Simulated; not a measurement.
# A low-energy model for IrO2 (1T sheet): bands, U and J, part 2 of 3

How strongly is the local Coulomb interaction screened in IrO2 (1T sheet)?

Non-magnetic PBE, then constrained RPA, plane waves, PAW.

So far. Step 3 (Constrained RPA: Ir t2g, bands v3 to v1, 6×6×1 mesh …): On the Ir t2g shell, screening brings the on-site interaction from 11.6 eV down to U = 3.77 eV.

**4. Constrained RPA: Ir d, bands v3 to c2, 6×6×1 mesh, medium accuracy**

Level of this step: constrained RPA on PBE, plane waves, PAW.

input.yaml reads:

```yaml
crystal:
  lattice:
    - [0.0, 2.2259212, 2.2259212]
    - [2.2259212, -2.2259212, 0.0]
    - [16.6235821, 16.6235821, -16.6235821]
  atoms:
    - { symbol: Ir, position: [0.0, 0.0, 0.3211981356] }
    - { symbol: O, position: [0.3333333333, 0.6666666667, 0.3521347237] }
    - { symbol: O, position: [0.6666666667, 0.3333333333, 0.2902615474] }
  periodic: [true, true, false]
kpoints:
  mp_grid: { grid: [9, 9, 1] }
hamiltonian:
  xc: pbe
scf:
  occupations: { method: gaussian, width: 0.08 }
  n_extra_bands: 19
  max_iter: 150
  lower_state_search: "off"
output:
  crpa:
    kmesh: [6, 6, 1]
    target_bands: [v3, c2]
    projections: [{ species: Ir, l: d, shell: 5 }]
  local_orbitals:
    kmesh: [12, 12, 1]
    orbitals: [{ species: Ir, l: d, shell: 5 }]
    window: { bands: [v3, c2] }
    seedname: lo
```

Launch:

```bash
dft run input.yaml --threads 8 --pin off --max-ram 14745MiB --backend cpu --events-out ev --progress --plain --runs-dir out
```

Numbers of over 12 decimals in the logs are rounded to 6 here.

Log:

```text
[...]
Crystal: 3 atoms, lattice volume = 247.096 Å³
Basis set: ecut = 420 eV, 4789 PW (Γ)
Bands: 34, of which v1, the nominal top of the filled ones, is band 15 counted from 1 (14 counted from 0)
Symmetry: 12 space group operations
[...]
k-points: 12 of 81
[...]
SCF iter   1: F=—  HF=-13066.903236 eV  |F-HF|=—  |Δ(HF+E_count)|=         —  Δρ=2.59e-3  dr2=1.06e-2  ethr=1.77e-3  ⟨swp⟩=10.0  Hψ=2827  notcnv=0  defer=103
[...]
SCF iter   7: F=-13066.904867 eV  HF=-13066.904867 eV  |F-HF|=2.09e-8  |Δ(HF+E_count)|=   2.03e-6  Δρ=1.44e-6  dr2=6.17e-9  ethr=3.45e-10  ⟨swp⟩=25.5  Hψ=4373  notcnv=0
SCF 1 converged in 7 iterations: F = -13066.904867 eV  dr2 = 6.17e-9
[...]
cRPA screening: q 1/36
cRPA screening: q 2/36
cRPA screening: q 8/36 (q-point 3)
cRPA screening: q 14/36 (q-point 4)
cRPA screening: q 17/36 (q-point 8)
cRPA screening: q 23/36 (q-point 9)
cRPA screening: q 35/36 (q-point 15)
SCF converged after 7 iterations
Free energy (F): -13066.904867 eV
[...]
Internal energy: -13066.896791 eV  (E = F + TS)
E sigma→0 (E₀):  -13066.900829 eV
Entropy (-TS):   -0.008076 eV (-2.692 meV/atom)
Fermi energy:    -6.344020 eV
[...]
--- Band table (eV; the first three rows and the last of 12) ---
  k-point 0: bands = [... 11 lower, -9.2555, -8.2559, -8.2559, -5.8332, -1.9348, -1.9348, -1.6634, -0.5281, ... 15 higher]
  k-point 1: bands = [... 11 lower, -9.2198, -7.7412, -7.7304, -5.7905, -2.4858, -2.0819, -1.2677, -0.2213, ... 15 higher]
  k-point 2: bands = [... 11 lower, -9.0508, -7.2448, -7.1538, -5.9827, -3.3730, -2.3601, -0.2200, 0.4800, ... 15 higher]
  k-point 11: bands = [... 11 lower, -9.8849, -8.0447, -6.3800, -6.3800, -3.4149, -3.4149, 4.0611, 4.1737, ... 15 higher]
  the weakly bound empty levels are not read free of the cell's end (no_gap_told)
[...]
bands read: the sum over 34 bands ends inside a degenerate multiplet in 2 slots, whose members it reads at an even weight; the widest, k=14: bands 34 to 35 (counted from 1) at 1/2 each
  χ-basis size per q: N_G = 817..927
[...]
Site 0, 5D, 5 of 5 d orbitals (Wannier functions 1, 2, 3, 4, 5; wannier90's mr 1, 2, 3, 4, 5):
      screened: U = 4.3923 eV, U' = 3.7838 eV, J = 0.2788 eV
      screened d-shell averages: U_bar = F0 = 3.9055 eV, J_bar = 0.4005 eV
      screened, to within: U = 1.3e-2 eV, U' = 1.3e-2 eV, J = 5.1e-4 eV
      screened d-shell averages, to within: U_bar = 1.2e-2 eV, J_bar = 7.7e-4 eV
      bare: V = 11.7144 eV, V' = 10.7945 eV, J = 0.3951 eV
      bare d-shell averages: V_bar = F0 = 10.9785 eV, J_bar = 0.5791 eV
[...]
```

Elapsed: 65 s, on 8 threads of Arm Neoverse V1, shared host; peak memory 2.2 GiB.

This step gave:

```yaml
u: 4.392 eV
u_prime_inter_orbital: 3.784 eV
j: 0.2788 eV
bare_v: 11.71 eV
bare_j: 0.3951 eV
stated_bound_on_u: 0.01269 eV
u_over_bare_v: 0.3749
electrons_in_the_window: 5.000
head_of_the_constrained_inverse_dielectric_matrix: 0.7437
least_eigenvalue_of_the_projection_s_overlap: 0.4797
target_functions: 5
bands_in_the_sums: 34
r_m_s_miss_of_the_model_bands: 0.002188 eV
width_of_the_target_bands: 6.321 eV
weight_of_the_projected_orbitals_in_the_window: 0.6689
```

On the Ir d shell, screening brings the on-site interaction from 11.7 eV down to U = 4.39 eV.

Kanamori averages over each shell's functions. Crpa shells, by row:

| site | element | shell | orbitals | U (eV) | U' (eV) | J (eV) | bare V (eV) | bare V' (eV) | bare J (eV) | bound on U (eV) |
| --- | --- | --- | --- | --- | --- | --- | --- | --- | --- | --- |
| 1 | Ir | 5D | 5 | 4.392 | 3.784 | 0.2788 | 11.71 | 10.79 | 0.3951 | 0.01269 |

Density-density elements U_iijj, eV. U matrix, by row:

```
   orbital  Ir1 dz2  Ir1 dxz  Ir1 dyz  Ir1 dx2-y2  Ir1 dxy
   Ir1 dz2    4.268    3.869    3.869       3.594    3.654
   Ir1 dxz    3.869    4.475     3.82       3.726     3.82
   Ir1 dyz    3.869     3.82    4.475       3.726     3.82
Ir1 dx2-y2    3.594    3.726    3.726       4.268    3.941
   Ir1 dxy    3.654     3.82     3.82       3.941    4.475
```

Exchange elements U_ijji, eV. J matrix, by row:

| orbital | Ir1 dz2 | Ir1 dxz | Ir1 dyz | Ir1 dx2-y2 | Ir1 dxy |
| --- | --- | --- | --- | --- | --- |
| Ir1 dz2 | - | 0.226 | 0.226 | 0.337 | 0.306 |
| Ir1 dxz | 0.226 | - | 0.312 | 0.28 | 0.312 |
| Ir1 dyz | 0.226 | 0.312 | - | 0.28 | 0.312 |
| Ir1 dx2-y2 | 0.337 | 0.28 | 0.28 | - | 0.199 |
| Ir1 dxy | 0.306 | 0.312 | 0.312 | 0.199 | - |

Projected local orbitals of the target window. The electronic bands at the labelled points (eV, zero at the Fermi level; # counts the bands kept):

| point | #1 | #2 | #3 | #4 | #5 |
| --- | --- | --- | --- | --- | --- |
| Γ | -1.91 | -1.91 | 0.51 | 4.41 | 4.41 |
| halfway | -0.81 | -0.74 | 0.24 | 2.80 | 3.93 |
| M | -1.29 | -1.05 | -0.54 | 2.66 | 3.97 |
| halfway | -1.47 | -0.65 | -0.05 | 2.69 | 3.47 |
| K | -1.70 | -0.04 | -0.04 | 2.93 | 2.93 |
| halfway | -1.05 | -0.19 | -0.04 | 2.81 | 3.51 |
| Γ | -1.91 | -1.91 | 0.51 | 4.41 | 4.41 |

The same for Kohn-Sham, solved directly:

| point | #1 | #2 | #3 | #4 | #5 |
| --- | --- | --- | --- | --- | --- |
| Γ | -1.91 | -1.91 | 0.51 | 4.41 | 4.41 |
| M | -1.29 | -1.05 | -0.54 | 2.66 | 3.97 |
| K | -1.70 | -0.04 | -0.04 | 2.93 | 2.93 |
| Γ | -1.91 | -1.91 | 0.51 | 4.41 | 4.41 |

The first set of electronic bands as a text plot (rows in eV, shown from -1.9 to 2.9 only):

```
    2.8 |         **                 *****************
    2.6 |           *****************
    2.4 |
    2.2 |
    2.0 |
    1.8 |
    1.6 |
    1.4 |
    1.2 |
    1.0 |
    0.8 |
    0.6 |*******                                           ******
    0.4 |       **                                       **
    0.2 |         **                       *******    ***
    0.0 |           **             ********       ****
   -0.2 |                         *   ***  **       **
   -0.4 |             **       ***   *            **  ***
   -0.6 |           ***********    **        *****
   -0.8 |       ****  ****      ***                      **
   -1.0 |       **        ******               *******
   -1.2 |     **          *****                       *******
   -1.4 |   **                 *****         **            **
   -1.6 |                           *********                ***
   -1.8 |***                                                 ****
         Γ                   M           K                      Γ
```

Onsite levels, by row:

```
   orbital  level less Fermi level (eV)
   Ir1 dz2                        3.012
   Ir1 dxz                      -0.4464
   Ir1 dyz                      -0.4464
Ir1 dx2-y2                        3.012
   Ir1 dxy                      -0.4464
```

Largest distinct elements between sites. Hoppings, by row:

```csv
from,to,cell,distance (Å),t (eV)
Ir1 dxy,Ir1 dz2,0 -1 0,3.148,0.4147
Ir1 dx2-y2,Ir1 dxz,1 1 0,3.148,0.3591
Ir1 dx2-y2,Ir1 dx2-y2,0 1 0,3.148,0.2843
Ir1 dz2,Ir1 dxz,1 1 0,3.148,0.2073
Ir1 dxy,Ir1 dxy,0 1 0,3.148,0.2048
Ir1 dx2-y2,Ir1 dz2,1 1 0,3.148,-0.1993
Ir1 dz2,Ir1 dz2,0 1 0,3.148,-0.176
Ir1 dyz,Ir1 dxy,1 1 0,3.148,-0.1693
Ir1 dxz,Ir1 dxz,2 2 0,6.296,-0.102
Ir1 dx2-y2,Ir1 dx2-y2,0 2 0,6.296,0.0841
Ir1 dyz,Ir1 dxz,-2 -1 0,5.452,-0.0799
Ir1 dxz,Ir1 dxy,0 1 0,3.148,-0.0741
```

**5. Constrained RPA: Ir t2g + anion p, bands v9 to v1, 6×6×1 mesh, medium accuracy**

input.yaml, the sections that differ from step 4:

```yaml
output:
  crpa:
    kmesh: [6, 6, 1]
    target_bands: [v9, v1]
    projections:
      - { species: Ir, l: d, shell: 5, orbitals: [dxz, dyz, dxy] }
      - { species: O, l: p, shell: 2 }
  local_orbitals:
    kmesh: [12, 12, 1]
    orbitals:
      - { species: Ir, l: d, shell: 5, orbitals: [dxz, dyz, dxy] }
      - { species: O, l: p, shell: 2 }
    window: { bands: [v9, v1] }
    seedname: lo
# crystal, kpoints, hamiltonian, scf: as in step 4
```

Log:

```text
[...]
Crystal: 3 atoms, lattice volume = 247.096 Å³
Basis set: ecut = 420 eV, 4789 PW (Γ)
Bands: 34, of which v1, the nominal top of the filled ones, is band 15 counted from 1 (14 counted from 0)
Symmetry: 12 space group operations
[...]
k-points: 12 of 81
[...]
SCF iter   1: F=—  HF=-13066.903236 eV  |F-HF|=—  |Δ(HF+E_count)|=         —  Δρ=2.59e-3  dr2=1.06e-2  ethr=1.77e-3  ⟨swp⟩=10.0  Hψ=2827  notcnv=0  defer=103
[...]
SCF iter   7: F=-13066.904867 eV  HF=-13066.904867 eV  |F-HF|=2.09e-8  |Δ(HF+E_count)|=   2.03e-6  Δρ=1.44e-6  dr2=6.17e-9  ethr=3.45e-10  ⟨swp⟩=25.5  Hψ=4373  notcnv=0
SCF 1 converged in 7 iterations: F = -13066.904867 eV  dr2 = 6.17e-9
[...]
cRPA screening: q 1/36
cRPA screening: q 2/36
cRPA screening: q 6/36 (q-point 3)
cRPA screening: q 10/36 (q-point 4)
cRPA screening: q 12/36 (q-point 8)
cRPA screening: q 14/36 (q-point 9)
cRPA screening: q 18/36 (q-point 10)
cRPA screening: q 22/36 (q-point 11)
cRPA screening: q 26/36 (q-point 12)
cRPA screening: q 28/36 (q-point 15)
cRPA screening: q 30/36 (q-point 16)
cRPA screening: q 34/36 (q-point 17)
cRPA screening: q 36/36 (q-point 22)
SCF converged after 7 iterations
Free energy (F): -13066.904867 eV
[...]
Internal energy: -13066.896791 eV  (E = F + TS)
E sigma→0 (E₀):  -13066.900829 eV
Entropy (-TS):   -0.008076 eV (-2.692 meV/atom)
Fermi energy:    -6.344020 eV
[...]
--- Band table (eV; the first three rows and the last of 12) ---
  k-point 0: bands = [... 11 lower, -9.2555, -8.2559, -8.2559, -5.8332, -1.9348, -1.9348, -1.6634, -0.5281, ... 15 higher]
  k-point 1: bands = [... 11 lower, -9.2198, -7.7412, -7.7304, -5.7905, -2.4858, -2.0819, -1.2677, -0.2213, ... 15 higher]
  k-point 2: bands = [... 11 lower, -9.0508, -7.2448, -7.1538, -5.9827, -3.3730, -2.3601, -0.2200, 0.4800, ... 15 higher]
  k-point 11: bands = [... 11 lower, -9.8849, -8.0447, -6.3800, -6.3800, -3.4149, -3.4149, 4.0611, 4.1737, ... 15 higher]
  the weakly bound empty levels are not read free of the cell's end (no_gap_told)
[...]
χ-basis size per q: N_G = 817..927
[...]
Each shell's averages of U are screened by what lies outside the whole window alone: parameters of one model of all the shells.
    Site 0, 5D, 3 of 5 d orbitals (Wannier functions 1, 2, 3; wannier90's mr 2, 3, 5):
      screened: U = 5.1621 eV, U' = 4.1505 eV, J = 0.4701 eV
      screened, to within: U = 9.6e-3 eV, U' = 9.6e-3 eV, J = 7.7e-4 eV
      bare: V = 15.4703 eV, V' = 14.1036 eV, J = 0.6545 eV
    Site 1, 2P, 3 of 3 p orbitals (Wannier functions 4, 5, 6; wannier90's mr 1, 2, 3):
      screened: U = 5.8142 eV, U' = 4.5047 eV, J = 0.5999 eV
      screened, to within: U = 1.9e-2 eV, U' = 1.9e-2 eV, J = 1.1e-3 eV
      bare: V = 17.4566 eV, V' = 15.5771 eV, J = 0.8469 eV
    Site 2, 2P, 3 of 3 p orbitals (Wannier functions 7, 8, 9; wannier90's mr 1, 2, 3):
      screened: U = 5.8142 eV, U' = 4.5047 eV, J = 0.5999 eV
      screened, to within: U = 1.9e-2 eV, U' = 1.9e-2 eV, J = 1.1e-3 eV
      bare: V = 17.4566 eV, V' = 15.5771 eV, J = 0.8469 eV
[...]
```

It took 2.2 min on 8 threads; peak memory 2.3 GiB.

This step gave:

```yaml
u: 5.162 eV
u_prime_inter_orbital: 4.151 eV
j: 0.4701 eV
bare_v: 15.47 eV
bare_j: 0.6545 eV
stated_bound_on_u: 0.009589 eV
u_over_bare_v: 0.3337
electrons_in_the_window: 17.00
head_of_the_constrained_inverse_dielectric_matrix: 0.7025
least_eigenvalue_of_the_projection_s_overlap: 0.4465
target_functions: 9
bands_in_the_sums: 30
r_m_s_miss_of_the_model_bands: 4.02e-5 eV
width_of_the_target_bands: 8.519 eV
weight_of_the_projected_orbitals_in_the_window: 0.9577
```

On the Ir t2g shell, screening brings the on-site interaction from 15.5 eV down to U = 5.16 eV.

Kanamori averages over each shell's functions. Crpa shells, by row:

```
site  element  shell  orbitals  U (eV)  U' (eV)  J (eV)  bare V (eV)  bare V' (eV)  bare J (eV)  bound on U (eV)
   1       Ir     5D         3   5.162    4.151  0.4701        15.47          14.1       0.6545         0.009589
   2        O     2P         3   5.814    4.505  0.5999        17.46         15.58       0.8469           0.0185
   3        O     2P         3   5.814    4.505  0.5999        17.46         15.58       0.8469           0.0185
```

Projected local orbitals of the target window. Electronic bands along the path, in eV, zero at the Fermi level; # counts the bands kept:

```
  point     #5     #6     #7     #8     #9
      Γ  -2.91  -2.91  -1.91  -1.91   0.51
halfway  -4.16  -2.69  -0.81  -0.74   0.24
      M  -4.22  -2.86  -1.29  -1.05  -0.54
halfway  -4.31  -3.14  -1.47  -0.65  -0.05
      K  -4.28  -3.54  -1.70  -0.04  -0.04
halfway  -4.72  -2.48  -1.05  -0.19  -0.04
      Γ  -2.91  -2.91  -1.91  -1.91   0.51
```

The same for Kohn-Sham, solved directly:

| point | #5 | #6 | #7 | #8 | #9 |
| --- | --- | --- | --- | --- | --- |
| Γ | -2.91 | -2.91 | -1.91 | -1.91 | 0.51 |
| M | -4.22 | -2.86 | -1.29 | -1.05 | -0.54 |
| K | -4.28 | -3.54 | -1.70 | -0.04 | -0.04 |
| Γ | -2.91 | -2.91 | -1.91 | -1.91 | 0.51 |

The first set of electronic bands as a text plot (rows in eV):

```
    0.4 |***********                                  ***********
    0.0 |           **             *******************
   -0.3 |             **      *****  ***   **     *******
   -0.7 |         ************    ***        *****       **
   -1.0 |     ****      **********             **********
   -1.4 |   **              *********        **          ****
   -1.8 |***                         ********                ****
   -2.1 |
   -2.5 |                                         *********
   -2.8 |*************************             ***         ******
   -3.2 | **                      ****       **              ***
   -3.5 |   ****                      *******              **
   -3.9 |       **                                         **
   -4.2 |     **  ********************************       **
   -4.6 |       **    **********   ***       **   *******
   -4.9 |         ****      *******            *****
   -5.3 |                 **       *
   -5.7 |               **          *
   -6.0 |       ********             ***     **       *****
   -6.4 |*******          *********     *  **  *******     ******
   -6.7 |           ******         *****************
   -7.1 |         ****               ***     *****  *****
   -7.4 |     ****    **           **                    **
   -7.8 |*****          ***********                        ******
         Γ                   M           K                      Γ
```

[end of part 2 of 3]

[Paths, hosts, dates, memory and timing lines, banners, echoed tables and standing remarks are left out of the program output.]

[Logs are printed without paths, hosts, clocks, repeated set-up lines and the standing remarks that a program may print on its own settings, such as how far it seeks lower states.]

[Runs of the session that timed out or met a known fault of the program may be left out.]

[Hosts, paths, dates, database ids (printed as entryN), source tags and the programs' standing remarks are cut or masked in the printed files.]
